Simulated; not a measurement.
# Is the response still linear at 0.3 V/Å? 2H-MoTe2 bilayer, 3R (AB)

The dipole of a slab grows in proportion to a weak field along its normal. Does the weak-field slope carry to a strong field?

Set-up. Plane waves with PAW datasets (the program's set soft_2), r2SCAN-D4; atoms held at their relaxed places, 18 Å of vacuum, dipole correction, cell area 10.90 Å², 18×18 k-points, smearing 0.02585 eV. Without field the slab has a gap of 1.10 eV.

```
  run  field (V/Å)  dipole (e·Å)
run 1        −0.05      −0.03460
run 2         0.00       0.00304
run 3         0.05       0.04069
run 4         0.10       0.07833
run 5         0.30             ?
```

Q: Estimate the withheld value from the rows shown.

A least-squares line through the 4 rows shown has slope 0.752880 and intercept 0.003043; no row lies more than 0.00001 e·Å off it. A perfect conductor with that slope would be 180.95 × 0.75288 / 10.90 = 12.50 Å thick. At 0.30 it gives 0.752880 × 0.30 + 0.003043 = 0.22891 e·Å, beyond the rows fitted. Rounding and scatter of the rows alone allow about ±0.00002 e·Å there.

The run itself gives 0.22904 e·Å: a miss of +0.00013 e·Å. That is under 1 % of the induced dipole, so the response is still linear.

**Limits.** Ions are held, so this is the electronic response. Of the series that stay linear within 1 %, this collection keeps about one in seven, and it keeps all that bend. Spin-orbit coupling is left out, which changes the bands of elements this heavy.

Measured cost of this study's runs, whether or not they are used above (Te2Mo, 6 atoms), all on 4 threads of Arm Neoverse V1, shared host:

| run | level | k-mesh | cutoff | runs | wall time |
| --- | --- | --- | --- | --- | --- |
| cell relaxation | r2SCAN-D4 | 12×12×1 | 500 eV | 1 | 5.8 min |
| SCF, bands and DOS | r2SCAN-D4 | 18×18×1 | 500 eV | 2 | 80 to 97 s each |
| SCF and bands | r2SCAN-D4 | 18×18×1 | 500 eV | 4 | 72 to 76 s each |
| SCF | LDA | 6×6×1 | 420 eV | 2 | 5.4 to 5.5 s each |
| SCF | PBE | 6×6×1 | 420 eV | 2 | 5.4 s each |
| SCF | r2SCAN | 6×6×1 | 500 eV | 2 | 12 to 13 s each |
| SCF | HSE06 | 6×6×1 | 420 eV | 2 | 66 to 67 s each |

[Logs are printed without paths, hosts, clocks, repeated set-up lines and the standing remarks that a program may print on its own settings, such as how far it seeks lower states.]
